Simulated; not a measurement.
# The 1T-FeBrI monolayer under a gate, part 2 of 2

Aim: charge, voltage and capacitance of the 1T-FeBrI monolayer in a field-effect set-up.

Plane-wave DFT, PBE-D3(BJ), built-in PAW.

So far. Step 8 (Gated layer, added electrons 15×10¹³ per cm²): Against the uncharged case this takes +8.73 V.

## Step 9: Gated layer, added electrons -15×10¹³ per cm² (continued)

The density of states has structure finer than the step of the table below, so its rows give means over 0.2 eV, whole bins alone (the curve runs from -3 to 1.99 eV). Peaks (eV: height): total -2.83: 8.15, -2.71: 7.95, -2.46: 6.92, -0.80: 7.41, 0.25: 11.3, 0.56: 8.28, 1.45: 8.49; up -2.83: 5.77, -2.46: 3.39, -2.01: 2.50, -1.29: 3.70, -1.11: 3.85, -0.80: 7.41, -0.58: 2.94; down -2.67: 5.55, -0.17: 4.98, 0.25: 11.3, 0.56: 8.28, 1.06: 5.64, 1.15: 5.30, 1.45: 8.49.

Density of states against energy, zero at the Fermi level; means over each step; values in states/eV a cell:

```tsv
energy (eV)	total	up	down
-2.8	5.94	2.61	3.34
-2.6	4.88	1.67	3.21
-2.4	4.89	2.58	2.30
-2.2	3.63	1.65	1.98
-2.0	2.81	1.30	1.51
-1.8	2.86	1.17	1.70
-1.6	1.10	0.644	0.458
-1.4	0.805	0.488	0.317
-1.2	2.51	2.26	0.245
-1.0	1.90	1.77	0.132
-0.8	3.21	3.21	0
-0.6	1.70	1.70	0
-0.4	0.709	0.708	0.00121
-0.2	2.96	0.161	2.80
0.0	2.41	0	2.41
0.2	4.21	0	4.21
0.4	1.79	0	1.79
0.6	2.83	0	2.83
0.8	0	0	0
1.0	1.40	0	1.40
1.2	2.95	0	2.95
1.4	4.82	0	4.82
1.6	0.722	0	0.722
1.8	0	0	0
```

Against the uncharged case this takes -9.12 V.

## Step 10: The series together

This step: plane-wave DFT, PBE-D3(BJ), built-in PAW; charging by gates.

The potential behind each gate is read from every run and counted from the uncharged case.

Voltage on the gate against the layer's Fermi level, from the uncharged case. The gate voltage by added electrons:

```tsv
added electrons (10¹³ per cm²)	gate voltage (V)
-15.0	-9.12
-8.0	-4.83
-3.0	-1.80
0.0	0
3.0	1.79
8.0	4.73
15.0	8.73
```

Charge step over voltage step between neighbouring densities. Table of total capacitance by added electrons:

```tsv
added electrons (10¹³ per cm²)	total capacitance (µF/cm²)
-11.50	2.62
-5.50	2.64
-1.50	2.67
1.50	2.69
5.50	2.73
11.50	2.80
```

Work function of the face away from the gate. The work function of the far face by added electrons:

```tsv
added electrons (1e13 /cm²)	work function of the far face (eV)
-15.0	4.89
-8.0	4.85
-3.0	4.81
0.0	4.79
3.0	4.77
8.0	4.73
15.0	4.67
```

Total moment against added electrons:

```tsv
added electrons (1e13 /cm²)	total moment (μB)
-15.0	4.19
-8.0	4.10
-3.0	4.04
0.0	4
3.0	3.96
8.0	3.90
15.0	3.81
```

By hand: 10¹³ electrons per cm² are 0.001 e/Å², which by Gauss's law end a field of 0.181 V/Å. At 15×10¹³ holes per cm² the field towards a gate is 2.714 V/Å, which over the 4 Å from the outer atoms would drop 10.86 V; the run needs 9.12 V.

## Step 11: The same run with other settings: scf.lower_state_search = "full"

This step: plane-wave DFT, PBE-D3(BJ), built-in PAW.

A run with a changed input: it repeats the earlier run at 3 × 10¹³ added electrons per cm² with scf.lower_state_search to full.

input.yaml reads:

```yaml
crystal:
  lattice:
    - [3.8276275214, 0.0, 0.0]
    - [-1.9138137607, 3.3148226697, 0.0]
    - [0.0, 0.0, 36.1235867214]
  atoms:
    - { symbol: I, position: [0.6666666667, 0.3333333333, 0.4567652744], spin: 0.18 }
    - { symbol: Fe, position: [0.0, 0.0, 0.5034826967], spin: 3.43 }
    - { symbol: Br, position: [0.3333333333, 0.6666666667, 0.5432347256], spin: 0.14 }
  periodic: [true, true, false]
  symmetry: { detect: true }
magnetization:
  spin_polarized: true
total_charge: -0.038064
kpoints:
  mp_grid: { grid: [48, 48, 1] }
hamiltonian:
  xc: pbe
  dispersion: d3bj
scf:
  occupations: { method: fermi_dirac, width: 0.02585 }
  convergence: { dr2_threshold: 1.0e-10 }
  lower_state_search: full
output:
  forces: true
  eigenvalues: true
  write_potential: true
  write_density: true
  volumetric_format: npy
external_charges:
  - { charge: 0, barrier: 10, axis: 3, height: 22.124, sigma: 0.25 }
  - { charge: 0.038064, axis: 3, height: 23.624, sigma: 0.33 }
```

The run is started by

```console
$ dft run input.yaml --threads 4 --pin off --max-ram 12288MiB --backend cpu --events-out ev --progress --plain --runs-dir out
```

Wall time 28 min (4 threads of Arm Neoverse V2, shared host); peak memory 9.9 GiB; 1.8 h of CPU time.

This step gave:

```
energy at zero smearing                                                             : -14778.1591 eV
total moment                                                                        : 3.962 μB
site moments                                                                        : 0.1766, 3.408, 0.1350 μB
potential beyond the upper barrier and gate, less the barrier, from the Fermi level : 3.216 eV
```

Force by atom:

```tsv
atom	x (eV/Å)	y (eV/Å)	z (eV/Å)	size
I1	0.0000	0.0000	0.0320	0.0320
Fe2	0.0000	0.0000	-0.0959	0.0959
Br3	0.0000	0.0000	-0.0558	0.0558
```

```tsv
quantity	this run	earlier run	difference
total moment (μB)	3.962	3.962	0
potential beyond the upper barrier and gate, less the barrier, from the Fermi level (eV)	3.216	3.216	0
```

Nothing in the table moves by 0.01 in its unit. The run took 37 SCF cycles against 15.

## Step 12: Varying the input

This step: plane-wave DFT, PBE-D3(BJ), built-in PAW, but for the change named below.

An input spoilt on purpose, to show how the run answers: it repeats the earlier run at 3 × 10¹³ added electrons per cm² with hamiltonian.xc from pbe to b3-lyp, and scf.max_iter set to 60.

Changes to input.yaml since step 11:

```diff
@@ -17,3 +17,3 @@
 hamiltonian:
-  xc: pbe
+  xc: b3-lyp
   dispersion: d3bj
@@ -22,3 +22,3 @@
   convergence: { dr2_threshold: 1.0e-10 }
-  lower_state_search: full
+  max_iter: 60
 output:
```

The job ended after 0.02 s (4 threads; peak memory 0.027 GiB).

The input was rejected at the start.

The program's message: “Error: YAML parse error: error: line 18 column 7: hamiltonian.xc: unknown variant `b3-lyp`, expected one of `lda`, `lda-pw`, `pw92`, `pbe`, `pbesol`, `rpbe`, `revpbe`, `blyp`, `pbe0`, `revpbe0`, `b3ly …”

The fault put into the input: an unknown functional.

## Step 13: What came out

* gap with uncharged gates: none
* gate voltage at 15×10¹³ holes per cm²: -9.12 V
* gate voltage at 15×10¹³ electrons per cm²: +8.73 V
* total capacitance near 11.5×10¹³ holes per cm²: 2.62 µF/cm²

Putting 15×10¹³ holes per cm² on the layer takes -9.12 V on the gate; how far the Fermi level moves against the bands is taken for single layers without spin and with an even electron count alone. Plates 4 Å apart would give 2.21 µF/cm² in vacuum; the computed total runs from 2.6 to 2.80 µF/cm². A value over that of the plates means that the screening charge has its centre outside the outer atoms; a low density of states works the other way. The moment changes from 4.19 to 3.81 μB over the range of doping. Few carriers sample few k-points, so the slopes at the lowest densities depend on the mesh and on the temperature. The gates are charged sheets behind model barriers, not atoms. The magnetic order is the one reached from the typed start; other orders were not compared. Spin-orbit coupling is left out, which matters for the bands of elements this heavy.

[Logs are printed without paths, hosts, clocks, repeated set-up lines and the standing remarks that a program may print on its own settings, such as how far it seeks lower states.]

[Hosts, paths, dates, database ids (printed as entryN), source tags and the programs' standing remarks are cut or masked in the printed files.]

[Maps of the electrostatic potential energy from the program leave out the sawtooth potential of an applied field or a dipole correction, so their vacuum need not be flat; planar profiles and work functions include it.]

[The density of states shown here was stored with 400 of the rows of the run's finer table, so its peaks can read low, often by over a quarter, or be missed, and its means over a window can be off by a tenth or more.]
